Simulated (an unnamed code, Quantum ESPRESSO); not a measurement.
## ClO (Pm-3m): zone-centre phonons

Which modes does ClO (Pm-3m) have at the zone centre?

Main program and level: Quantum ESPRESSO 7.5; DFT PBEsol, scalar-relativistic, plane waves, PseudoDojo norm-conserving pseudopotentials.

### 1. The starting structure

The structure is cubic, space group Pm-3m (No. 221). Conventional cell: a = 3.185 Å, b = 3.185 Å, c = 3.185 Å, α = 90.00°, β = 90.00°, γ = 90.00°. Cl has 8 O at 2.76 Å nearest. O has 8 Cl at 2.76 Å nearest. Farther neighbours and most contacts between anions are not listed.

### 2. A first look

A cheap run with smearing and empty bands tells whether the crystal has a gap, which decides between fixed occupations and smearing later on.

probe.in reads:

```
 &control
    calculation='scf',
    prefix='x',
    outdir='./tmp',
    pseudo_dir='./pseudo',
    tprnfor=.true.,
    tstress=.true.,
    verbosity='high',
 /
 &system
    ibrav=0,
    nat=2,
    ntyp=2,
    ecutwfc=84.0,
    occupations='smearing',
    smearing='gaussian',
    degauss=0.01,
    nspin=2,
    starting_magnetization(1)=0.143,
    starting_magnetization(2)=0.167,
 /
 &electrons
    conv_thr=1.0d-07,
    mixing_beta=0.4,
    electron_maxstep=100,
 /
ATOMIC_SPECIES
 Cl     35.4500  Cl.upf
 O      15.9990  O.upf
CELL_PARAMETERS angstrom
     3.185216790    0.000000000    0.000000000
     0.000000000    3.185216790    0.000000000
     0.000000000    0.000000000    3.185216790
ATOMIC_POSITIONS crystal
 Cl     0.000000000   0.000000000   0.000000000
 O      0.500000000   0.500000000   0.500000000
K_POINTS automatic
 6 6 6 0 0 0
```

Started as:

```
$ OMP_NUM_THREADS=1 mpirun -n 4 pw.x -nk 4 -in probe.in > probe.out
```

Log:

```text
[banners, grids, parts of the stress and lines that vanish by symmetry left out]
Program PWSCF v.7.5
     Message from routine setup:
     using ibrav=0 with symmetry is DISCOURAGED, use correct ibrav instead
[...]
kinetic-energy cutoff     =      84.0000  Ry
     charge density cutoff     =     336.0000  Ry
     scf convergence threshold =      1.0E-07
[...]
Exchange-correlation= PBESOL
                           (   1   4  10   8   0   0   0)
[...]
48 Sym. Ops., with inversion, found
[...]
(     0          1          0      )
                  (     0          0          1      )
[...]
(  0.0000000  1.0000000  0.0000000 )
                  (  0.0000000  0.0000000  1.0000000 )
[...]
(     0         -1          0      )
[...]
(     1          0          0      )
[...]
( -1.0000000  0.0000000  0.0000000 )
                  (  0.0000000  1.0000000  0.0000000 )
[...]
number of k points=    20  Gaussian smearing, width (Ry)=  0.0100
[...]
atom   1 (R=0.357)  charge=  5.7157  magn=  1.0070
     atom   2 (R=0.357)  charge=  5.7759  magn=  1.8962
     End of self-consistent calculation
[...]
the Fermi energy is     2.6094 ev
!    total energy              =     -65.29339280 Ry
[...]
convergence has been achieved in  14 iterations
[...]
atom    1 type  1   force =     0.00000000    0.00000000    0.00000000
     atom    2 type  2   force =     0.00000000    0.00000000    0.00000000
[...]
Total force =     0.000000     Total SCF correction =     0.000000
[...]
total   stress  (Ry/bohr**3)                   (kbar)     P=      -23.36
[...]
XML data file, charge density, pseudopotentials, collected wavefunctions

   JOB DONE.

[key lines of the parts left out:]
total magnetization       =     3.00 Bohr mag/cell
```

It took 11 s on 4 MPI ranks of Arm Neoverse N1, shared host; 44 s of CPU time.

Numbers from this step:

```yaml
volume_per_atom: 16.16 Å³
pressure: -2.336 GPa
gap_on_the_k_mesh: 0 eV
site_moments: 1.007, 1.896 μB
```

No gap opens on this mesh, so smearing is kept; the start stands at -2.3 GPa.

### 3. Relaxing the cell and atoms

Frequencies change by per cents with a per cent of volume, so the structure is first brought to rest at this level of theory.

relax.in reads:

```
 &control
    calculation='vc-relax',
    prefix='x',
    outdir='./tmp',
    pseudo_dir='./pseudo',
    tprnfor=.true.,
    tstress=.true.,
    forc_conv_thr=2.0d-05,
    etot_conv_thr=1.0d-07,
    nstep=40,
 /
 &system
    ibrav=0,
    nat=2,
    ntyp=2,
    ecutwfc=84.0,
    occupations='smearing',
    smearing='mv',
    degauss=0.02,
    nspin=2,
    starting_magnetization(1)=0.159,
    starting_magnetization(2)=0.348,
 /
 &electrons
    conv_thr=1.0d-11,
    mixing_beta=0.4,
    electron_maxstep=100,
 /
 &ions
 /
 &cell
    press_conv_thr=0.1,
 /
ATOMIC_SPECIES
 Cl     35.4500  Cl.upf
 O      15.9990  O.upf
CELL_PARAMETERS angstrom
     3.185216790    0.000000000    0.000000000
     0.000000000    3.185216790    0.000000000
     0.000000000    0.000000000    3.185216790
ATOMIC_POSITIONS crystal
 Cl     0.000000000   0.000000000   0.000000000
 O      0.500000000   0.500000000   0.500000000
K_POINTS automatic
 10 10 10 0 0 0
```

Started as:

```
$ OMP_NUM_THREADS=1 mpirun -n 4 pw.x -nk 4 -in relax.in > relax.out
```

Log:

```text
[banners, grids, parts of the stress and lines that vanish by symmetry left out]
[banner, memory and clock lines left out]
Program PWSCF v.7.5

[...]
kinetic-energy cutoff     =      84.0000  Ry
     charge density cutoff     =     336.0000  Ry
     scf convergence threshold =      1.0E-11
[...]
energy convergence thresh.=      1.0E-07
     force convergence thresh. =      2.0E-05
     press convergence thresh. =      1.0E-01
     Exchange-correlation= PBESOL
                           (   1   4  10   8   0   0   0)
[...]
48 Sym. Ops., with inversion, found
[...]
number of k points=    56  Marzari-Vanderbilt smearing, width (Ry)=  0.0200
[...]
atom   1 (R=0.357)  charge=  5.7133  magn=  1.0566
     atom   2 (R=0.357)  charge=  5.7787  magn=  1.9023
     End of self-consistent calculation
[...]
the Fermi energy is     2.5783 ev
!    total energy              =     -65.29308227 Ry
[...]
convergence has been achieved in  11 iterations
[...]
atom    1 type  1   force =     0.00000000    0.00000000    0.00000000
     atom    2 type  2   force =     0.00000000    0.00000000    0.00000000
     Total force =     0.000000     Total SCF correction =     0.000000
[...]
total   stress  (Ry/bohr**3)                   (kbar)     P=      -22.31
[...]
number of bfgs steps    =   0
[...]
CELL_PARAMETERS (angstrom)
[...]
ATOMIC_POSITIONS (crystal)
Cl               0.0000000000        0.0000000000        0.0000000000
O                0.5000000000        0.5000000000        0.5000000000
[...]
New effective cutoffs (rho, wfc):  338.17   84.62
[...]
atom   1 (R=0.357)  charge=  5.7158  magn=  1.0646
     atom   2 (R=0.357)  charge=  5.7873  magn=  1.8993
     End of self-consistent calculation
[...]
the Fermi energy is     2.6987 ev
!    total energy              =     -65.29342059 Ry
[...]
convergence has been achieved in   9 iterations
[...]
atom    1 type  1   force =     0.00000000    0.00000000    0.00000000
     atom    2 type  2   force =     0.00000000    0.00000000    0.00000000
     Total force =     0.000000     Total SCF correction =     0.000000
[...]
total   stress  (Ry/bohr**3)                   (kbar)     P=      -17.93
[...]
number of bfgs steps    =   1
[...]
CELL_PARAMETERS (angstrom)
[...]
ATOMIC_POSITIONS (crystal)
Cl               0.0000000000        0.0000000000        0.0000000000
O                0.5000000000        0.5000000000        0.5000000000
[...]
New effective cutoffs (rho, wfc):  342.06   85.59
[...]
atom   1 (R=0.357)  charge=  5.7196  magn=  1.0755
     atom   2 (R=0.357)  charge=  5.8008  magn=  1.8942
     End of self-consistent calculation
[...]
the Fermi energy is     2.8827 ev
!    total energy              =     -65.29378219 Ry
[...]
convergence has been achieved in  10 iterations
[...]
atom    1 type  1   force =     0.00000000    0.00000000    0.00000000
     atom    2 type  2   force =     0.00000000    0.00000000    0.00000000
     Total force =     0.000000     Total SCF correction =     0.000000
[...]
total   stress  (Ry/bohr**3)                   (kbar)     P=      -10.95
[...]
number of bfgs steps    =   2
[...]
CELL_PARAMETERS (angstrom)
[...]
convergence has been achieved in  11 iterations
[...]
atom    1 type  1   force =     0.00000000    0.00000000    0.00000000
     atom    2 type  2   force =     0.00000000    0.00000000    0.00000000
     Total force =     0.000000     Total SCF correction =     0.000000
[...]
total   stress  (Ry/bohr**3)                   (kbar)     P=        0.26
[...]
number of bfgs steps    =   3
[...]
CELL_PARAMETERS (angstrom)
[...]
ATOMIC_POSITIONS (crystal)
[...]
New effective cutoffs (rho, wfc):  347.89   87.05
[...]
atom   1 (R=0.351)  charge=  5.6365  magn=  1.0751
     atom   2 (R=0.351)  charge=  5.7744  magn=  1.8799
     End of self-consistent calculation
[...]
the Fermi energy is     3.1612 ev
!    total energy              =     -65.29398233 Ry
[...]
convergence has been achieved in   8 iterations
[...]
atom    1 type  1   force =     0.00000000    0.00000000    0.00000000
     atom    2 type  2   force =     0.00000000    0.00000000    0.00000000
     Total force =     0.000000     Total SCF correction =     0.000000
[...]
total   stress  (Ry/bohr**3)                   (kbar)     P=       -0.00
[...]
number of bfgs steps    =   4
[...]
small trust_radius: resetting bfgs history
[...]
CELL_PARAMETERS (angstrom)
[...]
ATOMIC_POSITIONS (crystal)
[...]
New effective cutoffs (rho, wfc):  347.89   87.05
[...]
atom   1 (R=0.351)  charge=  5.6365  magn=  1.0751
     atom   2 (R=0.351)  charge=  5.7744  magn=  1.8799
     End of self-consistent calculation
[...]
the Fermi energy is     3.1612 ev
!    total energy              =     -65.29398233 Ry
[...]
convergence has been achieved in   3 iterations
[...]
atom    1 type  1   force =     0.00000000    0.00000000    0.00000000
     atom    2 type  2   force =     0.00000000    0.00000000    0.00000000
     Total force =     0.000000     Total SCF correction =     0.000000
[...]
total   stress  (Ry/bohr**3)                   (kbar)     P=       -0.00
[...]
bfgs converged in   6 scf cycles and   5 bfgs steps
[...]
End of BFGS Geometry Optimization
     Final enthalpy           =     -65.2939823256 Ry
     File ./tmp/x.bfgs deleted, as requested
[...]
CELL_PARAMETERS (angstrom)
[...]
ATOMIC_POSITIONS (crystal)
Cl               0.0000000000        0.0000000000        0.0000000000
O                0.5000000000        0.5000000000        0.5000000000
[...]
Final scf calculation at the relaxed structure.
[...]
kinetic-energy cutoff     =      84.0000  Ry
     charge density cutoff     =     336.0000  Ry
     scf convergence threshold =      1.0E-13
[...]
press convergence thresh. =      1.0E-01
     Exchange-correlation= PBESOL
                           (   1   4  10   8   0   0   0)
[...]
48 Sym. Ops., with inversion, found
[...]
number of k points=    56  Marzari-Vanderbilt smearing, width (Ry)=  0.0200
[...]
c_bands:  1 eigenvalues not converged
     c_bands:  1 eigenvalues not converged
     c_bands:  1 eigenvalues not converged
     c_bands:  1 eigenvalues not converged
[...]
c_bands:  1 eigenvalues not converged
     c_bands:  1 eigenvalues not converged
[...]
atom   1 (R=0.351)  charge=  5.6365  magn=  1.0751
     atom   2 (R=0.351)  charge=  5.7744  magn=  1.8799
     End of self-consistent calculation
[...]
the Fermi energy is     3.1612 ev
!    total energy              =     -65.29396960 Ry
[...]
convergence has been achieved in  15 iterations
[...]
atom    1 type  1   force =     0.00000000    0.00000000    0.00000000
     atom    2 type  2   force =     0.00000000    0.00000000    0.00000000
     Total force =     0.000000     Total SCF correction =     0.000000
[...]
total   stress  (Ry/bohr**3)                   (kbar)     P=       -0.18
[...]
XML data file, charge density, pseudopotentials, collected wavefunctions


[key lines of the parts left out:]
total magnetization       =     3.07 Bohr mag/cell
```

The job ended after 2.2 min (4 MPI ranks; 8.8 min of CPU time).

Step by step:

| step | energy less that of the first step (eV) | largest force (eV/Å) | pressure (GPa) | volume (Å³) |
| --- | --- | --- | --- | --- |
| 1 | 0.0000 | 0.0000 | -2.23 | 32.32 |
| 2 | -0.0046 | 0.0000 | -1.79 | 31.95 |
| 3 | -0.0095 | 0.0000 | -1.09 | 31.41 |
| 4 | -0.0122 | 0.0000 | 0.03 | 30.60 |
| 5 | -0.0122 | 0.0000 | 0.00 | 30.62 |
| 6 | -0.0122 | 0.0000 | 0.00 | 30.62 |
| 7 | -0.0121 | 0.0000 | -0.02 | 30.62 |

| conventional cell, symmetrised | before | after | change |
| --- | --- | --- | --- |
| a (Å) | 3.185 | 3.128 | -1.8 % |
| b (Å) | 3.185 | 3.128 | -1.8 % |
| c (Å) | 3.185 | 3.128 | -1.8 % |
| volume (Å³/atom) | 16.16 | 15.31 | -5.2 % |

Final coordinates:

```cif
data_structure
_symmetry_space_group_name_H-M 'P 1'
_symmetry_Int_Tables_number 1
_cell_length_a 3.1285
_cell_length_b 3.1285
_cell_length_c 3.1285
_cell_angle_alpha 90.000
_cell_angle_beta 90.000
_cell_angle_gamma 90.000
_cell_volume 30.62
loop_
_atom_site_label
_atom_site_type_symbol
_atom_site_fract_x
_atom_site_fract_y
_atom_site_fract_z
_atom_site_occupancy
Cl1 Cl 0.00000 0.00000 0.00000 1
O2 O 0.50000 0.50000 0.50000 1
```

The last row of the table of steps is pw.x's closing run on a basis chosen anew for the final cell, so its energy can jump.

Read from the output:

```yaml
volume_per_atom: 15.31 Å³
pressure: -0.018 GPa
site_moments: 1.075, 1.880 μB
```

The volume changes by -5.2 % from the cell with which this run began.

### 4. Ground state

Perturbation theory inherits every error of the wavefunctions, so the threshold is set near the limit of the arithmetic. Smearing stays on, as the first look found no gap above 0.3 eV.

scf.in reads:

```
 &control
    calculation='scf',
    prefix='x',
    outdir='./tmp',
    pseudo_dir='./pseudo',
    tprnfor=.true.,
    tstress=.true.,
 /
 &system
    ibrav=0,
    nat=2,
    ntyp=2,
    ecutwfc=84.0,
    occupations='smearing',
    smearing='mv',
    degauss=0.02,
    nspin=2,
    starting_magnetization(1)=0.169,
    starting_magnetization(2)=0.345,
 /
 &electrons
    conv_thr=1.0d-12,
    mixing_beta=0.4,
    electron_maxstep=100,
 /
ATOMIC_SPECIES
 Cl     35.4500  Cl.upf
 O      15.9990  O.upf
CELL_PARAMETERS angstrom
     3.128476119    0.000000000    0.000000000
     0.000000000    3.128476119    0.000000000
     0.000000000    0.000000000    3.128476119
ATOMIC_POSITIONS crystal
 Cl     0.000000000   0.000000000   0.000000000
 O      0.500000000   0.500000000   0.500000000
K_POINTS automatic
 12 12 12 0 0 0
```

Started as:

```
$ OMP_NUM_THREADS=1 mpirun -n 4 pw.x -nk 4 -in scf.in > scf.out
```

Log:

```text
[banners, grids, parts of the stress and lines that vanish by symmetry left out]
[banner, memory and clock lines left out]
Program PWSCF v.7.5

[...]
kinetic-energy cutoff     =      84.0000  Ry
     charge density cutoff     =     336.0000  Ry
     scf convergence threshold =      1.0E-12
[...]
Exchange-correlation= PBESOL
                           (   1   4  10   8   0   0   0)
[...]
48 Sym. Ops., with inversion, found
[...]
number of k points=    84  Marzari-Vanderbilt smearing, width (Ry)=  0.0200
[...]
c_bands:  1 eigenvalues not converged
[...]
atom   1 (R=0.357)  charge=  5.6377  magn=  1.0756
     atom   2 (R=0.357)  charge=  5.7747  magn=  1.8803
     End of self-consistent calculation
[...]
the Fermi energy is     3.1595 ev
!    total energy              =     -65.29395429 Ry
[...]
convergence has been achieved in  14 iterations
[...]
atom    1 type  1   force =     0.00000000    0.00000000    0.00000000
     atom    2 type  2   force =     0.00000000    0.00000000    0.00000000
     Total force =     0.000000     Total SCF correction =     0.000000
[...]
total   stress  (Ry/bohr**3)                   (kbar)     P=       -0.01
[...]
XML data file, charge density, pseudopotentials, collected wavefunctions


[key lines of the parts left out:]
total magnetization       =     3.07 Bohr mag/cell
```

It took 42 s on 4 MPI ranks.

Numbers from this step:

```
pressure     : -0.001 GPa
site moments : 1.076, 1.880 μB
```

The cell stands at -0.001 GPa, close enough for phonons.

(Part 1 of 2 ends here.)

[Host names and launcher messages were left out of these logs when they were recorded.]

[Logs are printed without paths, hosts, clocks, repeated set-up lines and the standing remarks that a program may print on its own settings, such as how far it seeks lower states.]

[Hosts, paths, dates, database ids (printed as entryN), source tags and the programs' standing remarks are cut or masked in the printed files.]
